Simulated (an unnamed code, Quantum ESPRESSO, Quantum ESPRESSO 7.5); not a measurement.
**2H-CrOSe, 1 layer: simulated STM images**

Wanted: constant-height and constant-current maps of 2H-CrOSe, 1 layer.

Program: Quantum ESPRESSO 7.5. Level of theory: plane-wave DFT, PBE, GBRV ultrasoft pseudopotentials (geometry and cross-check by the unnamed code with PAW datasets; geometry under PBE). Results are calculated unless marked as measured.

**1. Set-up**

The cell holds 3 atoms: 1 Se, 1 Cr and 1 O. Cell: a = 2.927 Å, b = 2.927 Å, c = 18.737 Å, α = 90.0°, β = 90.0°, γ = 120.0°. It derives from CrOSe. Vacuum lies along c.

This sheet is a model structure: its symmetry is held, and its stability is not tested here.

This run has no spin polarisation, although Cr can carry a moment. A spin-polarised state was not tried and may lie lower.

**2. Relaxation with the unnamed code**

A relaxation in the unnamed code fixes the structure of this slab for the runs on it.

input.yaml

```yaml
crystal:
  lattice:
    - [2.926782, 0.0, 0.0]
    - [-1.463391, 2.5346675633, 0.0]
    - [0.0, 0.0, 18.7374756374]
  atoms:
    - { symbol: Se, position: [0.3333333333, 0.6666666667, 0.426951856] }
    - { symbol: Cr, position: [0.0, 0.0, 0.5231714098] }
    - { symbol: O, position: [0.3333333333, 0.6666666667, 0.573048144] }
kpoints:
  mp_grid: { grid: [12, 12, 1] }
hamiltonian:
  xc: pbe
scf:
  occupations: { method: fermi_dirac, width: 0.05 }
  convergence: { dr2_threshold: 1.0e-08 }
relax:
  f_tol: 0.02
output:
  write_potential: true
  write_density: true
  volumetric_format: npy
```

Run with:

```console
dft run input.yaml --threads 2 --pin off --max-ram 4096MiB --backend cpu --events-out ev --progress --plain --runs-dir out
```

Numbers of over 12 decimals in the logs are rounded to 6 here.

The log of the run:

```text
Engine: dft, aarch64-unknown-linux-gnu
Pseudopotentials: kind: paw
Pseudopotential: Se, paw, valence charge 16, recommended cutoff 420 eV (normal), Se.paw
Pseudopotential: Cr, paw, valence charge 14, recommended cutoff 420 eV (normal), Cr.paw
Pseudopotential: O, paw, valence charge 6, recommended cutoff 420 eV (normal), O.paw
Functional definition: PBE
  parameter kappa = 0.804
  parameter beta = 0.066725
  exchange = pbe_x(kappa = kappa, mu = beta*pi^2/3)
  correlation = pbe_c(beta = beta)
Crystal: 3 atoms, lattice volume = 139.002 Å³
Basis set: ecut = 420 eV, 2703 PW (Γ), exchange–correlation on 40×40×256 points (8 copies of the dense FFT grid, shifted against one another)
Bands: 22, of which v1, the nominal top of the filled ones, is band 18 counted from 1 (17 counted from 0)
Symmetry: 6 space group operations
Space group: P3m1 (ITA 156), of the structure as read, at distance tolerance 5.2e-5 Å
k-points: 19 of 144 (time reversal used)
Non-local potential: Se, projectors of the file, l = 0: 2, l = 1: 2, l = 2: 3, l = 3: 1
Non-local potential: Cr, projectors of the file, l = 0: 3, l = 1: 2, l = 2: 3, l = 3: 1
Non-local potential: O, projectors of the file, l = 0: 2, l = 1: 2, l = 2: 1
PAW form: soft (Blöchl's): semilocal exchange-correlation on the pseudo side does not see the compensation charge
PAW one-centre angular grid: Se, 590 points (default); XC on 64 Gauss nodes
PAW one-centre angular grid: Cr, 590 points (default); XC on 64 Gauss nodes
PAW one-centre angular grid: O, 110 points (default); XC on 64 Gauss nodes
Initial density: superposition of atomic densities (neutral atoms: chi_scale 0, normalization atom), corrected by the library's trained network
Initial wavefunctions: pseudopotential atomic-orbital guess
Functional: x = pbe(κ = 0.804, μ = 0.219515), c = pbe(β = 0.066725)
SCF iter   1: F=—  HF=-9414.474914 eV  |F-HF|=—  |Δ(HF+E_count)|=         —  Δρ=6.62e-3  dr2=2.51e-2  ethr=1.77e-3  ⟨swp⟩=8.8  Hψ=2282  notcnv=0
preconditioner: auto → LDOS  [metal: Δε(μ)=0.060 eV  Ē_g=8.138 eV  σ=0.050 eV  W_gap=0.28  n_scr=12 (ndim 8)  ℏωp=13.4 eV  f_vac=0.687  D(μ)=2.27/eV (n_scr^D=10)  β→1.0]
SCF iter   2: F=—  HF=-9414.475369 eV  |F-HF|=—  |Δ(HF+E_count)|=   4.55e-4  Δρ=4.69e-3  dr2=1.73e-2  ethr=6.97e-5  ⟨swp⟩=2.7  Hψ=1037  notcnv=0
SCF iter   3: F=—  HF=-9414.468255 eV  |F-HF|=—  |Δ(HF+E_count)|=   7.11e-3  Δρ=9.27e-4  dr2=1.28e-3  ethr=4.81e-5  ⟨swp⟩=2.0  Hψ=710  notcnv=0
SCF iter   4: F=—  HF=-9414.467996 eV  |F-HF|=—  |Δ(HF+E_count)|=   2.59e-4  Δρ=3.07e-4  dr2=1.19e-4  ethr=3.55e-6  ⟨swp⟩=3.1  Hψ=746  notcnv=0
SCF iter   5: F=—  HF=-9414.468000 eV  |F-HF|=—  |Δ(HF+E_count)|=   4.07e-6  Δρ=1.09e-4  dr2=2.50e-5  ethr=3.30e-7  ⟨swp⟩=2.2  Hψ=608  notcnv=0
SCF iter   6: F=—  HF=-9414.468038 eV  |F-HF|=—  |Δ(HF+E_count)|=   3.77e-5  Δρ=3.20e-5  dr2=9.52e-7  ethr=6.95e-8  ⟨swp⟩=2.0  Hψ=524  notcnv=0
SCF iter   7: F=—  HF=-9414.468041 eV  |F-HF|=—  |Δ(HF+E_count)|=   3.30e-6  Δρ=1.01e-5  dr2=1.28e-7  ethr=2.64e-9  ⟨swp⟩=2.1  Hψ=595  notcnv=0
SCF iter   8: F=-9414.468042 eV  HF=-9414.468042 eV  |F-HF|=1.63e-8  |Δ(HF+E_count)|=   6.43e-7  Δρ=1.83e-6  dr2=5.21e-9  ethr=2.78e-11  ⟨swp⟩=7.7  Hψ=3147  notcnv=0
SCF 1 converged in 8 iterations: F = -9414.468042 eV  dr2 = 5.21e-9
  greatest PAW one-centre occupation: 1.000 electrons in one spin orbital (limit 2), on the Cr atom at site 1 (counted from 0), in its partial waves of l = 0
relax step   1: F+E_penalty+E_count = -9414.46804159 eV  Δ(F+E_penalty+E_count) = +0.000e0 eV  max|allowed force component| = 7.205e-1 eV/Å  Δτ_max = 0.0000 Å  (8 SCF iters, accepted)
Initial density: handed on by an earlier stage of this run
Initial wavefunctions: those handed on with the density
iter 1 solved again at ethr=1.09e-5 eV; its pass at ethr=3.10e-3 eV (dr2=3.91e-3 eV) is discarded
SCF iter   1: F=—  HF=-9414.485362 eV  |F-HF|=—  |Δ(HF+E_count)|=         —  Δρ=1.52e-3  dr2=3.83e-3  ethr=1.09e-5  ⟨swp⟩=2.0  Hψ=1498  notcnv=0
preconditioner: auto → LDOS  [metal: Δε(μ)=0.014 eV  Ē_g=8.135 eV  σ=0.050 eV  W_gap=0.07  n_scr=12 (ndim 8)  ℏωp=13.4 eV  f_vac=0.691  D(μ)=2.00/eV (n_scr^D=8)  β→1.0]
SCF iter   2: F=—  HF=-9414.485134 eV  |F-HF|=—  |Δ(HF+E_count)|=   2.28e-4  Δρ=8.52e-4  dr2=1.76e-3  ethr=1.06e-5  ⟨swp⟩=2.0  Hψ=834  notcnv=0
SCF iter   3: F=—  HF=-9414.484832 eV  |F-HF|=—  |Δ(HF+E_count)|=   3.02e-4  Δρ=1.83e-4  dr2=4.70e-5  ethr=4.89e-6  ⟨swp⟩=2.3  Hψ=647  notcnv=0
SCF iter   4: F=—  HF=-9414.484844 eV  |F-HF|=—  |Δ(HF+E_count)|=   1.17e-5  Δρ=1.30e-4  dr2=3.31e-5  ethr=1.30e-7  ⟨swp⟩=3.0  Hψ=776  notcnv=0
SCF iter   5: F=—  HF=-9414.484838 eV  |F-HF|=—  |Δ(HF+E_count)|=   5.63e-6  Δρ=2.08e-5  dr2=4.11e-7  ethr=9.18e-8  ⟨swp⟩=2.0  Hψ=465  notcnv=0
SCF iter   6: F=—  HF=-9414.484838 eV  |F-HF|=—  |Δ(HF+E_count)|=   3.13e-7  Δρ=7.59e-6  dr2=1.73e-7  ethr=1.14e-9  ⟨swp⟩=3.0  Hψ=881  notcnv=0
SCF iter   7: F=-9414.484838 eV  HF=-9414.484838 eV  |F-HF|=8.25e-8  |Δ(HF+E_count)|=   4.48e-8  Δρ=2.43e-6  dr2=4.96e-9  ethr=2.78e-11  ⟨swp⟩=9.2  Hψ=3114  notcnv=0
SCF 2 converged in 7 iterations: F = -9414.484838 eV  dr2 = 4.96e-9
relax step   2: F+E_penalty+E_count = -9414.48483808 eV  Δ(F+E_penalty+E_count) = -1.680e-2 eV  max|allowed force component| = 5.000e-1 eV/Å  Δτ_max = 0.0245 Å  (7 SCF iters, accepted)
SCF iter   1: F=—  HF=-9414.497972 eV  |F-HF|=—  |Δ(HF+E_count)|=         —  Δρ=3.90e-3  dr2=2.12e-2  ethr=2.21e-4  ⟨swp⟩=4.3  Hψ=1294  notcnv=0
preconditioner: auto → LDOS  [metal: Δε(μ)=0.067 eV  Ē_g=8.078 eV  σ=0.050 eV  W_gap=0.32  n_scr=12 (ndim 8)  ℏωp=13.4 eV  f_vac=0.692  D(μ)=1.38/eV (n_scr^D=8)  β→1.0]
SCF iter   2: F=—  HF=-9414.494806 eV  |F-HF|=—  |Δ(HF+E_count)|=   3.17e-3  Δρ=3.13e-3  dr2=1.09e-2  ethr=5.89e-5  ⟨swp⟩=2.8  Hψ=920  notcnv=0
SCF iter   3: F=—  HF=-9414.492106 eV  |F-HF|=—  |Δ(HF+E_count)|=   2.70e-3  Δρ=1.19e-3  dr2=2.52e-3  ethr=3.04e-5  ⟨swp⟩=2.0  Hψ=720  notcnv=0
SCF iter   4: F=—  HF=-9414.491859 eV  |F-HF|=—  |Δ(HF+E_count)|=   2.47e-4  Δρ=1.74e-4  dr2=1.39e-4  ethr=7.00e-6  ⟨swp⟩=2.1  Hψ=487  notcnv=0
SCF iter   5: F=—  HF=-9414.491856 eV  |F-HF|=—  |Δ(HF+E_count)|=   2.34e-6  Δρ=8.13e-5  dr2=9.25e-6  ethr=3.86e-7  ⟨swp⟩=2.0  Hψ=583  notcnv=0
SCF iter   6: F=—  HF=-9414.491875 eV  |F-HF|=—  |Δ(HF+E_count)|=   1.89e-5  Δρ=2.37e-5  dr2=3.30e-7  ethr=2.57e-8  ⟨swp⟩=2.1  Hψ=570  notcnv=0
SCF iter   7: F=—  HF=-9414.491880 eV  |F-HF|=—  |Δ(HF+E_count)|=   4.22e-6  Δρ=6.79e-6  dr2=7.62e-8  ethr=9.17e-10  ⟨swp⟩=2.9  Hψ=813  notcnv=0
SCF iter   8: F=-9414.491880 eV  HF=-9414.491880 eV  |F-HF|=4.10e-8  |Δ(HF+E_count)|=   5.02e-7  Δρ=1.82e-6  dr2=4.92e-9  ethr=2.78e-11  ⟨swp⟩=7.9  Hψ=3072  notcnv=0
SCF 3 converged in 8 iterations: F = -9414.491880 eV  dr2 = 4.92e-9
relax step   3: F+E_penalty+E_count = -9414.49188013 eV  Δ(F+E_penalty+E_count) = -7.042e-3 eV  max|allowed force component| = 2.821e-1 eV/Å  Δτ_max = 0.0356 Å  (8 SCF iters, accepted)
[...]
relax step   4: F+E_penalty+E_count = -9414.49453115 eV  Δ(F+E_penalty+E_count) = -2.651e-3 eV  max|allowed force component| = 2.596e-2 eV/Å  Δτ_max = 0.0128 Å  (7 SCF iters, accepted)
SCF iter   1: F=—  HF=-9414.494562 eV  |F-HF|=—  |Δ(HF+E_count)|=         —  Δρ=1.20e-4  dr2=1.77e-5  ethr=5.05e-7  ⟨swp⟩=2.1  Hψ=896  notcnv=0
preconditioner: auto → LDOS  [metal: Δε(μ)=0.084 eV  Ē_g=8.081 eV  σ=0.050 eV  W_gap=0.39  n_scr=12 (ndim 8)  ℏωp=13.4 eV  f_vac=0.691  D(μ)=1.48/eV (n_scr^D=8)  β→1.0]
SCF iter   2: F=—  HF=-9414.494552 eV  |F-HF|=—  |Δ(HF+E_count)|=   1.07e-5  Δρ=9.55e-5  dr2=1.01e-5  ethr=4.90e-8  ⟨swp⟩=3.1  Hψ=959  notcnv=0
SCF iter   3: F=—  HF=-9414.494554 eV  |F-HF|=—  |Δ(HF+E_count)|=   2.54e-6  Δρ=2.75e-5  dr2=1.36e-6  ethr=2.81e-8  ⟨swp⟩=2.0  Hψ=645  notcnv=0
SCF iter   4: F=—  HF=-9414.494553 eV  |F-HF|=—  |Δ(HF+E_count)|=   1.27e-6  Δρ=5.42e-6  dr2=7.61e-8  ethr=3.79e-9  ⟨swp⟩=2.2  Hψ=502  notcnv=0
SCF iter   5: F=-9414.494553 eV  HF=-9414.494553 eV  |F-HF|=4.49e-8  |Δ(HF+E_count)|=   8.42e-8  Δρ=2.45e-6  dr2=7.94e-9  ethr=2.78e-11  ⟨swp⟩=8.0  Hψ=2995  notcnv=0
SCF 5 converged in 5 iterations: F = -9414.494553 eV  dr2 = 7.94e-9
relax step   5: F+E_penalty+E_count = -9414.49455298 eV  Δ(F+E_penalty+E_count) = -2.183e-5 eV  max|allowed force component| = 1.016e-3 eV/Å  Δτ_max = 0.0011 Å  (5 SCF iters, accepted)
NSCF: frozen V_eff on 19 k-points
the band table was solved once a step of the walk had ended and its energy, with any forces and stress, was formed, with the checks that follow a solve (2273 applications of the Hamiltonian). They found nothing against the state; the energy, forces and stress were not computed again (output.eigenvalues in the input reference)
WARN: The input density's exchange-correlation potential varies sharply where the density is thin. Do not read a vacuum level from v_tot or v_xc, or from such a field of the output density. On a cell that repeats whose density bears no net charge and no dipole along the vacuum's axis use v_es (v_loc + v_h of the components); under efield.dipole_correction with no amplitude use v_es + v_field, which holds any external [...]
SCF converged after 5 iterations
Free energy (F): -9414.494553 eV
Harris-Foulkes:  -9414.494553 eV  (|F-HF|=4.49e-8)
Internal energy: -9414.482146 eV  (E = F + TS)
E sigma→0 (E₀):  -9414.488350 eV
Entropy (-TS):   -0.012407 eV (-4.136 meV/atom)
Fermi energy:    0.017965 eV
--- Per-component energies (eV) ---
  E_band       = -1017.432623
  E_kinetic    = 635.838273
  E_local      = -34310.813216  (includes V_loc(G=0)·N_el)
  E_nonlocal   = -469.597552
  E_hartree    = 16775.804858
  E_xc         = -317.944544
  E_vxc        = -370.884799  (∫ρ·V_xc dr)
  E_paw        = -3262.702378  (= ΣΔE_a)
  E_vpaw       = -53.582561  (= ΣTr[D̂ρ^β])
  E_aug_tail   = 0.002300  (compensation charges beyond the density's cutoff)
  E_ewald      = 11534.930112
  E_smearing   = -0.012407  (= −TS)
  E_closure    = 0.000000  (closes the sum)
  Σ components = -9414.494553   (vs F -9414.494553, Δ=0.00e0)
--- Forces (eV/Å), atoms counted from 1 ---
  atom   1  Se    -0.00000000    -0.00000000    -0.00017557
  atom   2  Cr     0.00000000     0.00000000     0.00102521
  atom   3  O     -0.00000000    -0.00000000    -0.00082117
  max |Σ_I F_I| component: 2.85e-5 eV/Å
--- Band table (eV; the first three rows and the last of 19) ---
  k-point 0: bands = [... 14 lower, -3.9048, -1.3722, -1.3722, 0.2400, 1.5862, 1.5862, 3.0176, 3.0176]
  k-point 1: bands = [... 14 lower, -3.7675, -1.5739, -1.4471, 0.1333, 1.5191, 1.6113, 2.3166, 2.8564]
  k-point 2: bands = [... 14 lower, -3.4997, -2.3238, -1.6067, -0.2226, 1.0395, 1.5649, 1.6393, 2.5735]
  k-point 18: bands = [... 14 lower, -4.7944, -4.3634, -2.5258, -1.1443, -0.0340, 1.0815, 1.4934, 2.1368]
--- Relaxed structure (5 steps of the walk, 5 accepted, 0 SCFs on fresh bases) ---
  F+E_penalty+E_count = -9414.49455298 eV   max|allowed force component| = 1.016e-3 eV/Å
  atoms:
    - { symbol: Se, position: [0.333333, 0.666667, 0.428758] }
    - { symbol: Cr, position: [0, -3.700743415524895e-17, 0.520982] }
    - { symbol: O, position: [0.333333, 0.666667, 0.573432] }
```

Run time: 12 s. Hardware: 2 threads of Arm Neoverse V2, shared host; peak memory 0.4 GiB.

Relaxation path:

| step | energy less that of the first step (eV) | largest force component (eV/Å) |
| --- | --- | --- |
| 1 | 0.0000 | 0.7205 |
| 2 | -0.0168 | 0.5000 |
| 3 | -0.0238 | 0.2821 |
| 4 | -0.0265 | 0.0260 |
| 5 | -0.0265 | 0.0010 |

Forces are held to the 6 operations that the run works with; a distortion that breaks them can't arise in this run.

The atoms that moved most (Å):

| atom | dx | dy | dz | length |
| --- | --- | --- | --- | --- |
| Cr2 | 0.000 | 0.000 | -0.041 | 0.041 |
| Se1 | 0.000 | 0.000 | 0.034 | 0.034 |
| O3 | 0.000 | 0.000 | 0.007 | 0.007 |

The relaxed structure:

```cif
data_structure
_symmetry_space_group_name_H-M 'P 1'
_symmetry_Int_Tables_number 1
_cell_length_a 2.9268
_cell_length_b 2.9268
_cell_length_c 18.7375
_cell_angle_alpha 90.000
_cell_angle_beta 90.000
_cell_angle_gamma 120.000
_cell_volume 139.00
loop_
_atom_site_label
_atom_site_type_symbol
_atom_site_fract_x
_atom_site_fract_y
_atom_site_fract_z
_atom_site_occupancy
Se1 Se 0.33333 0.66667 0.42876 1
Cr2 Cr 0.00000 0.00000 0.52098 1
O3 O 0.33333 0.66667 0.57343 1
```

The relaxation lowers the energy by 9 meV an atom.

Read from the output:

| Quantity | Value |
| --- | --- |
| free energy | -9414.4946 eV |
| energy at zero smearing | -9414.4883 eV |
| smearing term TS | 0.01241 eV |
| Fermi energy | 0.01796 eV |
| symmetry operations | 6 |

(Continued in part 2 of 4.)

[Logs are printed without paths, hosts, clocks, repeated set-up lines and the standing remarks that a program may print on its own settings, such as how far it seeks lower states.]

[Hosts, paths, dates, database ids (printed as entryN), source tags and the programs' standing remarks are cut or masked in the printed files.]

[Maps of the electrostatic potential energy from the unnamed code leave out the sawtooth potential of an applied field or a dipole correction, so their vacuum need not be flat; planar profiles and work functions include it.]
